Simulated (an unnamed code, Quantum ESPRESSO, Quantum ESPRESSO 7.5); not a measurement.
**Complex bands of CuCl, zinc blende type, lattice constant set to 5.126 Å**

How good a tunnel barrier is CuCl, zinc blende type, lattice constant set to 5.126 Å?

Method: plane-wave DFT, LDA, GBRV ultrasoft pseudopotentials (cross-check by the unnamed code with PAW datasets), in Quantum ESPRESSO 7.5.

## 1. Starting point

It takes space group F-43m (No. 216, cubic). Conventional cell: a = 5.126 Å, b = 5.126 Å, c = 5.126 Å, α = 90.00°, β = 90.00°, γ = 90.00°. Cu has 4 Cl at 2.22 Å nearest. Nearest to Cl lie 4 Cu at 2.22 Å. Farther neighbours and most contacts between anions are not listed.

## 2. Ground state

pwcond needs a cell whose third axis lies along the current and stands perpendicular to the other two.

scf.in

```
&control
  prefix = 'scf'
  outdir = './out'
  pseudo_dir = './pseudo'
  calculation = 'scf'
  tprnfor = .true.
/
&system
  ibrav = 0
  nat = 4
  ntyp = 2
  ecutwfc = 40
  ecutrho = 200
  occupations = 'fixed'
  nbnd = 30
/
&electrons
  conv_thr = 1e-09
  mixing_beta = 0.6
  electron_maxstep = 120
/
ATOMIC_SPECIES
  Cu  63.5460  cu_lda_v1.2.uspp.F.UPF
  Cl  35.4500  cl_lda_v1.4.uspp.F.UPF
CELL_PARAMETERS angstrom
  3.62462936036224 0.00000000000000 0.00000000000000
  0.00000000000000 3.62462936036224 0.00000000000000
  0.00000000000000 0.00000000000000 5.12600000000000
ATOMIC_POSITIONS crystal
  Cu  0.000000000000 0.000000000000 0.000000000000
  Cl  0.500000000000 0.000000000000 0.250000000000
  Cu  0.500000000000 0.500000000000 0.500000000000
  Cl  0.000000000000 0.500000000000 0.750000000000
K_POINTS automatic
  6 6 6 0 0 0
```

Run with:

```sh
> OMP_NUM_THREADS=1 mpirun -n 2 pw.x -nk 2 -in scf.in > scf.out
```

Log:

```text
Program PWSCF v.7.5 starts
[citation notice left out]

     Parallel version (MPI & OpenMP), running on       2 processor cores
     Number of MPI processes:                 2
     Threads/MPI process:                     1

     MPI processes distributed on     1 nodes
[...]
Current dimensions of program PWSCF are:
     Max number of different atomic species (ntypx) = 10
     Max number of k-points (npk) =  40000
     Max angular momentum in pseudopotentials (lmaxx) =  4
     Found identity + ( -0.5000 -0.5000 -0.5000) symmetry
     This is a supercell, fractional translations are disabled
     Message from routine setup:
     using ibrav=0 with symmetry is DISCOURAGED, use correct ibrav instead

     K-points division:     npool     =       2
     Subspace diagonalization in iterative solution of the eigenvalue problem:
     a serial algorithm will be used

     G-vector sticks info
     --------------------
     sticks:   dense  smooth     PW     G-vecs:    dense   smooth      PW
     Sum         749     593    185                21815    15567    2725

     Using Slab Decomposition

     bravais-lattice index     =            0
     lattice parameter (alat)  =       6.8496  a.u.
     unit-cell volume          =     454.4671 (a.u.)^3
     number of atoms/cell      =            4
     number of atomic types    =            2
     number of electrons       =        52.00
     number of Kohn-Sham states=           30
     kinetic-energy cutoff     =      40.0000  Ry
     charge density cutoff     =     200.0000  Ry
     scf convergence threshold =      1.0E-09
     mixing beta               =       0.6000
     number of iterations used =            8  plain     mixing
     Exchange-correlation=  SLA  PZ   NOGX NOGC
                           (   1   1   0   0   0   0   0)

     celldm(1)=   6.849557  celldm(2)=   0.000000  celldm(3)=   0.000000
     celldm(4)=   0.000000  celldm(5)=   0.000000  celldm(6)=   0.000000

     crystal axes: (cart. coord. in units of alat)
               a(1) = (   1.000000   0.000000   0.000000 )
               a(2) = (   0.000000   1.000000   0.000000 )
               a(3) = (   0.000000   0.000000   1.414214 )

     reciprocal axes: (cart. coord. in units 2 pi/alat)
               b(1) = (  1.000000  0.000000  0.000000 )
               b(2) = (  0.000000  1.000000  0.000000 )
               b(3) = (  0.000000  0.000000  0.707107 )

     PseudoPot. # 1 for Cu read from file:
     ./pseudo/cu_lda_v1.2.uspp.F.UPF
     Pseudo is Ultrasoft + core correction, Zval = 19.0
     Generated by new atomic code, or converted to UPF format
     Using radial grid of  867 points,  6 beta functions with:
                l(1) =   0
                l(2) =   0
                l(3) =   1
                l(4) =   1
                l(5) =   2
                l(6) =   2
     Q(r) pseudized with  8 coefficients,  rinner =    1.150   1.150   1.150
                                                       1.150   1.150

     PseudoPot. # 2 for Cl read from file:
     ./pseudo/cl_lda_v1.4.uspp.F.UPF
     Pseudo is Ultrasoft + core correction, Zval =  7.0
     Generated by new atomic code, or converted to UPF format
     Using radial grid of  909 points,  6 beta functions with:
                l(1) =   0
                l(2) =   0
                l(3) =   1
                l(4) =   1
                l(5) =   2
                l(6) =   2
     Q(r) pseudized with  8 coefficients,  rinner =    1.300   1.300   1.300
                                                       1.300   1.300

     atomic species   valence    mass     pseudopotential
     Cu               19.00    63.54600     Cu( 1.00)
     Cl                7.00    35.45000     Cl( 1.00)

      8 Sym. Ops. (no inversion) found

   Cartesian axes

     site n.     atom                  positions (alat units)
         1        Cu     tau(   1) = (   0.0000000   0.0000000   0.0000000  )
         2        Cl     tau(   2) = (   0.5000000   0.0000000   0.3535534  )
         3        Cu     tau(   3) = (   0.5000000   0.5000000   0.7071068  )
         4        Cl     tau(   4) = (   0.0000000   0.5000000   1.0606602  )

     number of k points=    40
                       cart. coord. in units 2pi/alat
        k(    1) = (   0.0000000   0.0000000   0.0000000), wk =   0.0092593
        k(    2) = (   0.0000000   0.0000000   0.1178511), wk =   0.0185185
        k(    3) = (   0.0000000   0.0000000   0.2357023), wk =   0.0185185
        k(    4) = (   0.0000000   0.0000000  -0.3535534), wk =   0.0092593
        k(    5) = (   0.0000000   0.1666667   0.0000000), wk =   0.0370370
        k(    6) = (   0.0000000   0.1666667   0.1178511), wk =   0.0740741
        k(    7) = (   0.0000000   0.1666667   0.2357023), wk =   0.0740741
        k(    8) = (   0.0000000   0.1666667  -0.3535534), wk =   0.0370370
        k(    9) = (   0.0000000   0.3333333   0.0000000), wk =   0.0370370
        k(   10) = (   0.0000000   0.3333333   0.1178511), wk =   0.0740741
[...]
k(   40) = (  -0.5000000  -0.5000000  -0.3535534), wk =   0.0092593

     Dense  grid:    21815 G-vectors     FFT dimensions: (  32,  32,  45)

     Smooth grid:    15567 G-vectors     FFT dimensions: (  27,  27,  40)

     Estimated max dynamical RAM per process >      67.72 MB

     Estimated total dynamical RAM >     130.12 MB

     Initial potential from superposition of free atoms

     starting charge      50.0000, renormalised to      52.0000

     negative rho (up, down):  3.156E-02 0.000E+00
     Starting wfcs are   34 randomized atomic wfcs

     total cpu time spent up to now is        1.4 secs

     per-process dynamical memory:    49.7 Mb

     Self-consistent Calculation

     iteration #  1     ecut=    40.00 Ry     beta= 0.60
     Davidson diagonalization with overlap
     ethr =  1.00E-02,  avg # of iterations =  4.0

     negative rho (up, down):  2.919E-02 0.000E+00

     total cpu time spent up to now is        2.9 secs

     total energy              =    -872.29938905 Ry
     estimated scf accuracy    <       2.42197934 Ry

     iteration #  2     ecut=    40.00 Ry     beta= 0.60
[...]
negative rho (up, down):  2.892E-02 0.000E+00

[...]
total energy              =    -873.12108254 Ry
     estimated scf accuracy    <       5.78940659 Ry

     iteration #  3     ecut=    40.00 Ry     beta= 0.60
[...]
negative rho (up, down):  2.893E-02 0.000E+00

[...]
total energy              =    -873.70823310 Ry
     estimated scf accuracy    <       0.30874010 Ry

     iteration #  4     ecut=    40.00 Ry     beta= 0.60
[...]
negative rho (up, down):  2.852E-02 0.000E+00

[...]
total energy              =    -873.77844441 Ry
     estimated scf accuracy    <       0.00462078 Ry

     iteration #  5     ecut=    40.00 Ry     beta= 0.60
[...]
negative rho (up, down):  2.842E-02 0.000E+00

[...]
total energy              =    -873.78327028 Ry
     estimated scf accuracy    <       0.02636034 Ry

     iteration #  6     ecut=    40.00 Ry     beta= 0.60
[...]
negative rho (up, down):  2.825E-02 0.000E+00

[...]
total energy              =    -873.77987676 Ry
     estimated scf accuracy    <       0.01428597 Ry

     iteration #  7     ecut=    40.00 Ry     beta= 0.60
[...]
negative rho (up, down):  2.816E-02 0.000E+00

[...]
total energy              =    -873.78144778 Ry
     estimated scf accuracy    <       0.00031582 Ry

     iteration #  8     ecut=    40.00 Ry     beta= 0.60
[...]
negative rho (up, down):  2.808E-02 0.000E+00

[...]
total energy              =    -873.78158712 Ry
     estimated scf accuracy    <       0.00010685 Ry

     iteration #  9     ecut=    40.00 Ry     beta= 0.60
[...]
negative rho (up, down):  2.805E-02 0.000E+00

[...]
total energy              =    -873.78157897 Ry
     estimated scf accuracy    <       0.00004972 Ry

     iteration # 10     ecut=    40.00 Ry     beta= 0.60
[...]
negative rho (up, down):  2.804E-02 0.000E+00

[...]
total energy              =    -873.78158496 Ry
     estimated scf accuracy    <       0.00000412 Ry

     iteration # 11     ecut=    40.00 Ry     beta= 0.60
[...]
negative rho (up, down):  2.803E-02 0.000E+00

[...]
total energy              =    -873.78158622 Ry
     estimated scf accuracy    <       0.00000017 Ry

     iteration # 12     ecut=    40.00 Ry     beta= 0.60
[...]
negative rho (up, down):  2.801E-02 0.000E+00

[...]
total energy              =    -873.78158629 Ry
     estimated scf accuracy    <       0.00000013 Ry

     iteration # 13     ecut=    40.00 Ry     beta= 0.60
[...]
negative rho (up, down):  2.801E-02 0.000E+00

[...]
total energy              =    -873.78158627 Ry
     estimated scf accuracy    <       0.00000011 Ry

     iteration # 14     ecut=    40.00 Ry     beta= 0.60
[...]
negative rho (up, down):  2.801E-02 0.000E+00

[...]
total energy              =    -873.78158627 Ry
     estimated scf accuracy    <       0.00000003 Ry

     iteration # 15     ecut=    40.00 Ry     beta= 0.60
[...]
negative rho (up, down):  2.801E-02 0.000E+00

[...]
total energy              =    -873.78158628 Ry
     estimated scf accuracy    <          3.0E-09 Ry

     iteration # 16     ecut=    40.00 Ry     beta= 0.60
[...]
negative rho (up, down):  2.801E-02 0.000E+00

[...]
End of self-consistent calculation

          k = 0.0000 0.0000 0.0000 (  1923 PWs)   bands (ev):

  -101.7132-101.7131 -59.6025 -59.6019 -59.6019 -59.6013 -59.6013 -59.6011
    -8.6839  -7.7582   1.5217   3.4216   3.4216   3.4373   3.4375   3.4375
     6.6978   6.9218   6.9219   7.0944   7.1839   7.4566   7.4566   9.1159
     9.1160   9.1160   9.8480  12.2919  13.6552  15.6149

          k = 0.0000 0.0000 0.1179 (  1931 PWs)   bands (ev):

  -101.7132-101.7131 -59.6024 -59.6019 -59.6019 -59.6013 -59.6013 -59.6012
    -8.6277  -7.8270   1.6179   3.2576   3.4198   3.4198   3.4338   3.4338
     6.6233   6.8848   6.9391   7.1661   7.3357   7.5504   7.5504   8.8572
     8.9777   8.9777  10.3945  12.3400  13.7165  15.2774

          k = 0.0000 0.0000 0.2357 (  1928 PWs)   bands (ev):

  -101.7132-101.7131 -59.6022 -59.6018 -59.6018 -59.6015 -59.6015 -59.6015
    -8.4705  -8.0093   1.8967   2.8231   3.4172   3.4172   3.4256   3.4256
     6.6014   6.7885   6.9865   7.1176   7.7778   7.8152   7.8152   8.5415
     8.6286   8.6286  11.3768  12.4419  13.8194  14.5722

          k = 0.0000 0.0000-0.3536 (  1964 PWs)   bands (ev):

  -101.7132-101.7131 -59.6019 -59.6018 -59.6017 -59.6017 -59.6016 -59.6016
    -8.2462  -8.2462   2.3233   2.3233   3.4186   3.4186   3.4186   3.4186
     6.6745   6.6745   7.0517   7.0518   8.2018   8.2018   8.2018   8.2018
     8.2024   8.2025  12.2298  12.2298  13.9956  13.9956

          k = 0.0000 0.1667 0.0000 (  1930 PWs)   bands (ev):

  -101.7132-101.7131 -59.6024 -59.6020 -59.6018 -59.6016 -59.6013 -59.6012
    -8.5743  -7.7602   1.7152   3.0421   3.0698   3.4207   3.4461   3.4657
     6.6205   6.8802   6.9318   7.0427   7.0887   7.5816   7.6287   8.5893
     8.8274   9.0484  10.7389  12.7973  14.1830  15.2498

          k = 0.0000 0.1667 0.1179 (  1931 PWs)   bands (ev):

  -101.7132-101.7131 -59.6024 -59.6020 -59.6018 -59.6016 -59.6014 -59.6012
    -8.5236  -7.8190   1.7546   2.8825   3.0977   3.4437   3.4608   3.4610
     6.6474   6.9034   6.9036   7.1006   7.1039   7.6859   7.7135   8.3445
     8.9262   8.9263  10.9743  12.8677  14.2071  15.2210

[...]
highest occupied, lowest unoccupied level (ev):     9.1160    9.8480

!    total energy              =    -873.78158628 Ry
     estimated scf accuracy    <          6.0E-10 Ry

     The total energy is the sum of the following terms:
     one-electron contribution =    -736.69630565 Ry
     hartree contribution      =     390.75644251 Ry
     xc contribution           =     -95.68203721 Ry
     ewald contribution        =    -432.15968592 Ry

     convergence has been achieved in  16 iterations

     negative rho (up, down):  2.801E-02 0.000E+00

     Forces acting on atoms (cartesian axes, Ry/au):

     atom    1 type  1   force =     0.00000000    0.00000000    0.00000000
     atom    2 type  2   force =     0.00000000    0.00000000    0.00000102
     atom    3 type  1   force =     0.00000000    0.00000000    0.00000000
     atom    4 type  2   force =     0.00000000    0.00000000   -0.00000102

     Total force =     0.000001     Total SCF correction =     0.000016
     SCF correction compared to forces is large: reduce conv_thr to get better values

[...]
=------------------------------------------------------------------------------=
   JOB DONE.
=------------------------------------------------------------------------------=
```

Elapsed: 23 s, on 2 MPI ranks of Intel Xeon Platinum 8375C at 2.90GHz (Ice Lake), shared host; peak memory 0.23 GiB; 46 s of CPU time.

Numbers from this step:

| Property | Result |
| --- | --- |
| free energy | -11888.4041 eV |
| valence top, on the run's zero | 9.116 eV |
| conduction bottom, on the run's zero | 9.848 eV |
| gap by band count | 0.7320 eV |

The program's own clock; routines nest. Time by routine:

| routine | wall time (s) | calls |
| --- | --- | --- |
| PWSCF | 22.49 | 1 |
| electrons | 20.89 | 1 |
| c_bands | 17.28 | 16 |
| cegterg | 15.41 | 320 |
| h_psi | 10.96 | 1426 |
| fftw | 9.87 | 61788 |
| vloc_psi | 9.21 | 1426 |
| sum_band | 2.92 | 16 |
| calbec | 1.23 | 1826 |
| init_run | 1.2 | 1 |
| cdiaghg | 1.08 | 1406 |
| h_psi:calbec | 0.89 | 1426 |
| add_vuspsi | 0.76 | 1426 |
| s_psi | 0.74 | 1426 |

The run needed 16 iterations to bring the estimated error under 1e-09 Ry.

[end of part 1 of 4]

[Logs are printed without paths, hosts, clocks, repeated set-up lines and the standing remarks that a program may print on its own settings, such as how far it seeks lower states.]

[Hosts, paths, dates, database ids (printed as entryN), source tags and the programs' standing remarks are cut or masked in the printed files.]

[Maps of the electrostatic potential energy from the unnamed code leave out the sawtooth potential of an applied field or a dipole correction, so their vacuum need not be flat; planar profiles and work functions include it.]
